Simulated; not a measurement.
# As (honeycomb bilayer): the gap up the ladder of methods

Aim: the gap of As (honeycomb bilayer) at several levels of theory on one structure, with the time that each takes.

Main program and level: unnamed code; density functionals, hybrids and G0W0, plane waves, PAW.

### Step 1. Set-up

The cell holds 4 atoms: 4 As. Cell: a = 3.614 Å, b = 3.614 Å, c = 34.100 Å, α = 90.0°, β = 90.0°, γ = 120.0°. Regions: layer 1 (As-hc), 2 atoms (2 As); layer 2 (As-hc), 2 atoms (2 As). Vacuum lies along c.

Coordinates:

```cif
data_structure
_symmetry_space_group_name_H-M 'P 1'
_symmetry_Int_Tables_number 1
_cell_length_a 3.6140
_cell_length_b 3.6140
_cell_length_c 34.1000
_cell_angle_alpha 90.000
_cell_angle_beta 90.000
_cell_angle_gamma 120.000
_cell_volume 385.71
loop_
_atom_site_label
_atom_site_type_symbol
_atom_site_fract_x
_atom_site_fract_y
_atom_site_fract_z
_atom_site_occupancy
As1 As 0.33333 0.66667 0.46054 1
As2 As 0.66667 0.33333 0.42017 1
As3 As 0.33333 0.66667 0.57983 1
As4 As 0.00000 0.00000 0.53931 1
```

The structure was relaxed with PBE-D3(BJ). At the settings of the band run the largest force is still 0.10 eV/Å. The runs that relaxed it are not among those shown. The Coulomb interaction is cut off across the vacuum.

### Step 2. PBE on the 6×6×1 mesh

Levels along a band path, at the cheap level, show where the edges lie and whether the meshes to come will hold them.

This step: DFT, PBE, plane waves, PAW; PAW set soft_1.

The input, input.yaml:

```yaml
crystal:
  lattice:
    - [3.6140216397, 0.0, 0.0]
    - [-1.8070108198, 3.1298345498, 0.0]
    - [0.0, 0.0, 34.1]
  atoms:
    - { symbol: As, position: [0.3333333333, 0.6666666667, 0.4605382357] }
    - { symbol: As, position: [0.6666666667, 0.3333333333, 0.4201710898] }
    - { symbol: As, position: [0.3333333333, 0.6666666667, 0.5798289102] }
    - { symbol: As, position: [0.0, 0.0, 0.5393127321] }
  periodic: [true, true, false]
kpoints:
  mp_grid: { grid: [6, 6, 1] }
  band_path:
    path:
      - [0, 0, 0]
      - [0.5, 0, 0]
      - [0.3333333333333, 0.3333333333333, 0]
      - [0, 0, 0]
    npoints: 10
hamiltonian:
  xc: pbe
  pseudopotentials: { kind: paw, paw: { folder: soft_1 } }
scf:
  occupations: { method: fermi_dirac, width: 0.02 }
  n_extra_bands: 5
output:
  eigenvalues: true
  forces: true
  stress: true
  write_density: true
  write_potential: true
  elf: true
  volumetric_format: npy
```

Run with:

```bash
$ dft run input.yaml --threads 4 --pin off --max-ram 17510MiB --backend cpu --events-out ev --progress --plain --runs-dir out
```

Numbers of over 12 decimals in the logs are rounded to 6 here.

The program printed:

```text
scf.n_extra_bands = 5 over 30 filled bands (N_el = 60.0): the run solves 35 bands
Engine: dft, aarch64-unknown-linux-gnu
Pseudopotentials: kind: paw
Pseudopotential: As, paw, valence charge 15, recommended cutoff 420 eV (normal), soft_1/As.paw
Functional definition: PBE
  parameter kappa = 0.804
  parameter beta = 0.066725
  exchange = pbe_x(kappa = kappa, mu = beta*pi^2/3)
  correlation = pbe_c(beta = beta)
Crystal: 4 atoms, lattice volume = 385.715 Å³
Basis set: ecut = 420 eV, 7433 PW (Γ), exchange–correlation on 50×50×480 points (8 copies of the dense FFT grid, shifted against one another)
Bands: 35, of which v1, the nominal top of the filled ones, is band 30 counted from 1 (29 counted from 0)
Symmetry: 6 space group operations
Space group: P3m1 (ITA 156), of the structure as read, at distance tolerance 7.3e-5 Å
k-points: 7 of 36 (time reversal used)
Non-local potential: As, projectors of the file, l = 0: 2, l = 1: 2, l = 2: 3, l = 3: 1
PAW form: soft (Blöchl's): semilocal exchange-correlation on the pseudo side does not see the compensation charge
PAW one-centre angular grid: As, 590 points (default); XC on 64 Gauss nodes
Initial density: superposition of atomic densities (neutral atoms: chi_scale 0, normalization atom)
Initial wavefunctions: pseudopotential atomic-orbital guess
Functional: x = pbe(κ = 0.804, μ = 0.219515), c = pbe(β = 0.066725)
iter 1 solved again at ethr=9.01e-4 eV; its pass at ethr=3.10e-3 eV (dr2=5.40e-1 eV) is discarded
SCF iter   1: F=—  HF=-19424.539531 eV  |F-HF|=—  |Δ(HF+E_count)|=         —  Δρ=1.32e-2  dr2=5.41e-1  ethr=9.01e-4  ⟨swp⟩=1.9  Hψ=1617  notcnv=0
preconditioner: auto → Resta (q_TF=auto, 2.001 Å⁻¹)  ε∞=2.0  [insulator: Δε(μ)=0.678 eV  Ē_g=8.659 eV  σ=0.020 eV  W_gap=1.00  n_scr=20 (ndim 8)  ℏωp=8.5 eV  f_vac=0.726  D(μ)=0.00/eV (n_scr^D=0)  ε∞_Penn≈2.0  vacuum switching on, ρ_ref=5.4e-3 e/Å³]
SCF iter   2: F=—  HF=-19424.488346 eV  |F-HF|=—  |Δ(HF+E_count)|=   5.12e-2  Δρ=7.12e-3  dr2=2.18e-1  ethr=9.01e-4  ⟨swp⟩=3.1  Hψ=446  notcnv=0
SCF iter   3: F=—  HF=-19424.580123 eV  |F-HF|=—  |Δ(HF+E_count)|=   9.18e-2  Δρ=4.72e-3  dr2=1.48e0  ethr=3.63e-4  ⟨swp⟩=4.1  Hψ=636  notcnv=0  defer=6  recentre
SCF iter   4: F=—  HF=-19424.472556 eV  |F-HF|=—  |Δ(HF+E_count)|=   1.08e-1  Δρ=1.18e-3  dr2=4.62e-2  ethr=3.63e-4  ⟨swp⟩=4.3  Hψ=642  notcnv=0  defer=5
SCF iter   5: F=—  HF=-19424.468007 eV  |F-HF|=—  |Δ(HF+E_count)|=   4.55e-3  Δρ=6.12e-4  dr2=1.32e-3  ethr=7.71e-5  ⟨swp⟩=4.1  Hψ=384  notcnv=0  defer=7
SCF iter   6: F=—  HF=-19424.468541 eV  |F-HF|=—  |Δ(HF+E_count)|=   5.33e-4  Δρ=2.01e-4  dr2=1.16e-4  ethr=2.20e-6  ⟨swp⟩=3.0  Hψ=363  notcnv=0  defer=5
SCF iter   7: F=—  HF=-19424.468649 eV  |F-HF|=—  |Δ(HF+E_count)|=   1.08e-4  Δρ=3.17e-5  dr2=4.19e-6  ethr=1.93e-7  ⟨swp⟩=2.9  Hψ=332  notcnv=0  defer=5
SCF iter   8: F=—  HF=-19424.468675 eV  |F-HF|=—  |Δ(HF+E_count)|=   2.60e-5  Δρ=1.26e-5  dr2=6.18e-7  ethr=6.99e-9  ⟨swp⟩=3.4  Hψ=502  notcnv=0  defer=5
SCF iter   9: F=-19424.468676 eV  HF=-19424.468676 eV  |F-HF|=1.10e-8  |Δ(HF+E_count)|=   8.25e-7  Δρ=3.55e-6  dr2=5.87e-8  ethr=1.67e-10  ⟨swp⟩=19.7  Hψ=2706  notcnv=0
SCF 1 converged in 9 iterations: F = -19424.468676 eV  dr2 = 5.87e-8
[...]
NSCF: frozen V_eff on 31 k-points
SCF converged after 9 iterations
Free energy (F): -19424.468676 eV
Harris-Foulkes:  -19424.468676 eV  (|F-HF|=1.10e-8)
Internal energy: -19424.468676 eV  (E = F + TS)
E sigma→0 (E₀):  -19424.468676 eV
Entropy (-TS):   -0.000000 eV (-0.000 meV/atom)
Fermi energy:    -4.424939 eV
--- Per-component energies (eV) ---
  E_band       = -1830.628735
  E_kinetic    = 385.801573
  E_local      = -181200.347736  (includes V_loc(G=0)·N_el)
  E_nonlocal   = -1571.865801
  E_hartree    = 90648.648787
  E_xc         = -279.926718
  E_vxc        = -292.471965  (∫ρ·V_xc dr)
  E_paw        = -8053.481980  (= ΣΔE_a)
  E_vpaw       = -449.025444  (= ΣTr[D̂ρ^β])
  E_aug_tail   = -0.000027  (compensation charges beyond the density's cutoff)
  E_ewald      = 80646.703226
  E_smearing   = -0.000000  (= −TS)
  E_closure    = 0.000000  (closes the sum)
  Σ components = -19424.468676   (vs F -19424.468676, Δ=0.00e0)
--- Forces (eV/Å), atoms counted from 1 ---
  atom   1  As     0.00000000    -0.00000000    -0.07300697
  atom   2  As     0.00000000     0.00000000    -0.10065212
  atom   3  As     0.00000000     0.00000000     0.09645967
  atom   4  As     0.00000000    -0.00000000     0.07720803
  max |Σ_I F_I| component: 8.62e-6 eV/Å
--- 2D stress c σ (N/m, compression-positive) ---
        1.697315       0.000000       0.000000
        0.000000       1.697315       0.000000
        0.000000       0.000000       0.000000
  P = ½ c Tr σ = 1.6973 N/m
--- Band table (eV; the first three rows and the last of 7) ---
  k-point 0: bands = [... 26 lower, -5.5659, -5.3576, -5.3576, -4.7914, -3.5975, -2.4815, -2.1148, -2.1148, ... 1 higher]
  k-point 1: bands = [... 26 lower, -6.3017, -6.2580, -5.9787, -4.7344, -3.1811, -2.8472, -1.5880 (-1.5880°), -1.2457, ... 1 higher]
  k-point 2: bands = [... 26 lower, -7.1475, -6.8304, -6.4708, -5.9411, -4.1157, -3.0225, -1.6310, -1.4101, ... 1 higher]
  k-point 6: bands = [... 26 lower, -8.1281, -7.5698, -7.3507, -6.7663, -3.6005, -3.2235, -1.4324, -0.5180, ... 1 higher]
  ° read free of the cell's end (the report's vacuum.weakly_bound_levels)
```

Elapsed: 7.6 s, on 4 threads of Arm Neoverse V1, shared host; peak memory 0.78 GiB; 29 s of CPU time.

In the SCF lines HF is the Harris–Foulkes energy and dr2 the Hartree energy of the density residual, in eV; the loop may stop once dr2 is under the threshold and the program's other checks hold. Hψ counts applications of the Hamiltonian.

This step gave:

```yaml
filled_bands: 30
gap: 0.3905 eV
valence_top_at: k = (0.067, 0.067, 0.000)
conduction_bottom_at: k = (0.350, 0.000, 0.000)
least_direct_gap: 1.194 eV
cell_height: 34.10 Å
thickness_between_outer_atoms: 5.444 Å
ionisation_potential_top_face: 4.434 eV
electron_affinity_top_face: 4.044 eV
```

The gap is indirect, with the least direct gap 0.80 eV higher.

### Step 3. PBE+SOC on the 6×6×1 mesh

Spin-orbit coupling can split or shift the edges; a non-collinear run measures by how much.

This step: DFT, PBE with spin-orbit coupling, plane waves, PAW; PAW set soft_1.

The input, input.yaml:

```yaml
crystal:
  lattice:
    - [3.6140216397, 0.0, 0.0]
    - [-1.8070108198, 3.1298345498, 0.0]
    - [0.0, 0.0, 34.1]
  atoms:
    - { symbol: As, position: [0.3333333333, 0.6666666667, 0.4605382357] }
    - { symbol: As, position: [0.6666666667, 0.3333333333, 0.4201710898] }
    - { symbol: As, position: [0.3333333333, 0.6666666667, 0.5798289102] }
    - { symbol: As, position: [0.0, 0.0, 0.5393127321] }
  periodic: [true, true, false]
kpoints:
  mp_grid: { grid: [6, 6, 1] }
  band_path:
    path:
      - [0.0, 0.0, 0.0]
      - [0.5, 0.0, 0.0]
      - [0.3333333333, 0.3333333333, 0.0]
      - [0.0666666667, 0.0666666667, 0.0]
      - [0.35, 0.0, 0.0]
    npoints: 1
hamiltonian:
  xc: pbe
  pseudopotentials: { kind: paw_fr, paw: { folder: soft_1 } }
scf:
  occupations: { method: fermi_dirac, width: 0.02 }
  n_extra_bands: 10
magnetization:
  noncollinear: true
  spin_orbit: true
output:
  eigenvalues: true
  forces: true
  stress: true
```

The program printed:

```text
[...]
non-collinear run that drives no moment, with spin-orbit: no starting moment large enough to seed its density (crystal.atoms[].spin), no starting occupations that ask for one, no magnetisation constraint and no magnetic field, so the semilocal B_xc is pinned to zero
Crystal: 4 atoms, lattice volume = 385.715 Å³
Basis set: ecut = 420 eV, 7433 PW (Γ), exchange–correlation on 50×50×480 points (8 copies of the dense FFT grid, shifted against one another)
Bands: 70, of which v1, the nominal top of the filled ones, is band 60 counted from 1 (59 counted from 0)
Symmetry: 6 space group operations + 6 with time reversal
[...]
k-points: 7 of 36 (time reversal used)
Projection manifold: j_resolved (fully-relativistic pseudo-atomic orbitals)
[...]
atom   1  As     0.00000000    -0.00000000    -0.07295389
  atom   2  As     0.00000000     0.00000000    -0.10051580
  atom   3  As     0.00000000     0.00000000     0.09609869
  atom   4  As     0.00000000    -0.00000000     0.07737857
  max |Σ_I F_I| component: 7.57e-6 eV/Å
--- 2D stress c σ (N/m, compression-positive) ---
        1.715639       0.000000       0.000000
        0.000000       1.715639       0.000000
        0.000000       0.000000       0.000000
  P = ½ c Tr σ = 1.7156 N/m
--- Band table (eV; the first three rows and the last of 7) ---
  k-point 0: bands = [... 56 lower, -5.2322, -5.2322, -4.7655, -4.7655, -3.6044, -3.6044, -2.5043, -2.5043, ... 6 higher]
  k-point 1: bands = [... 56 lower, -5.9782, -5.9772, -4.7346, -4.7244, -3.1865, -3.1860, -2.8523, -2.8490, ... 6 higher]
  k-point 2: bands = [... 56 lower, -6.4662, -6.4490, -5.9437, -5.9239, -4.1156, -4.1137, -3.0248, -3.0227, ... 6 higher]
  k-point 6: bands = [... 56 lower, -7.3881, -7.3122, -6.7681, -6.7644, -3.6044, -3.5974, -3.2335, -3.2115, ... 6 higher]
  ° read free of the cell's end (the report's vacuum.weakly_bound_levels)
[key lines of the parts left out:]
SCF converged after 10 iterations
Magnetization: |M| = 0.0000 μB,  M = (+0.0000, +0.0000, +0.0000) μB
Free energy (F): -19424.975477 eV
Fermi energy:    -4.421503 eV
```

Run time: 31 s. Hardware: 4 threads; peak memory 2.1 GiB.

This step gave:

| Quantity | Value |
| --- | --- |
| gap | 0.3670 eV |
| valence top at | k = (0.067, 0.067, 0.000) |
| conduction bottom at | k = (0.350, 0.000, 0.000) |
| least direct gap | 1.161 eV |
| cell height | 34.10 Å |
| thickness between outer atoms | 5.444 Å |
| ionisation potential (top face) | 4.410 eV |
| electron affinity (top face) | 4.043 eV |

The gap stands −0.02 eV against PBE.

### Step 4. HSE06 on the 6×6×1 mesh

HSE06 mixes in a quarter of exact exchange at short range. Exchange couples all pairs of k points, which makes a full band path dear, so levels are read on the mesh and at chosen points.

This step: DFT, HSE06, plane waves, PAW; PAW set soft_1.

input.yaml, the sections that differ from step 3:

```yaml
hamiltonian:
  xc: hse06
  pseudopotentials: { kind: paw, paw: { folder: soft_1 } }
scf:
  occupations: { method: fixed }
  n_extra_bands: 5
output:
  eigenvalues: true
# crystal, kpoints: as in step 3
# magnetization: removed
```

The program printed:

```text
[...]
davidson cushion auto → on  (no smearing: the cushion is to keep the highest requested band from converging to the state above it; pin scf.eigensolver.cushion to override)
Crystal: 4 atoms, lattice volume = 385.715 Å³
Basis set: ecut = 420 eV, 7433 PW (Γ)
Bands: 35, of which v1, the nominal top of the filled ones, is band 30 counted from 1 (29 counted from 0)
Symmetry: 6 space group operations
[...]
k-points: 7 of 36 (time reversal used)
[...]
k-point 0: bands = [... 26 lower, -6.0412, -5.8116, -5.8116, -5.0407, -3.2924, -2.2145, -1.8239, -1.8239, ... 1 higher]
  k-point 1: bands = [... 26 lower, -6.8501, -6.7920, -6.4875, -5.0678, -2.9580, -2.6186, -1.2394, -0.8526, ... 1 higher]
  k-point 2: bands = [... 26 lower, -7.7780, -7.4324, -7.0072, -6.4210, -3.9780, -2.8284, -1.3418, -1.0452, ... 1 higher]
  k-point 6: bands = [... 26 lower, -8.8706, -8.2373, -8.0029, -7.3563, -3.4698, -3.0351, -1.0677, -0.1026, ... 1 higher]
  the weakly bound empty levels are not read free of the cell's end (exact_exchange)
[key lines of the parts left out:]
Free energy (F): -19428.918866 eV
Fermi energy:    -5.040715 eV
```

Wall time 2.2 min (4 threads); peak memory 5 GiB; 8.4 min of CPU time.

Numbers from this step:

| Item | Value |
| --- | --- |
| gap | 0.8375 eV |
| valence top at | k = (0.067, 0.067, 0.000) |
| conduction bottom at | k = (0.350, 0.000, 0.000) |
| least direct gap | 1.748 eV |
| ionisation potential (top face) | 4.740 eV |
| electron affinity (top face) | 3.902 eV |

The gap stands +0.45 eV against PBE.

[end of part 1 of 2]

[Paths, hosts, dates, memory and timing lines, banners, echoed tables and standing remarks are left out of the program output.]

[Logs are printed without paths, hosts, clocks, repeated set-up lines and the standing remarks that a program may print on its own settings, such as how far it seeks lower states.]

[Runs of the session that timed out or met a known fault of the program may be left out.]

[Cells called generated may have been cut or substituted from an entry of the Crystallography Open Database or the Materials Project.]

[Hosts, paths, dates, database ids (printed as entryN), source tags and the programs' standing remarks are cut or masked in the printed files.]
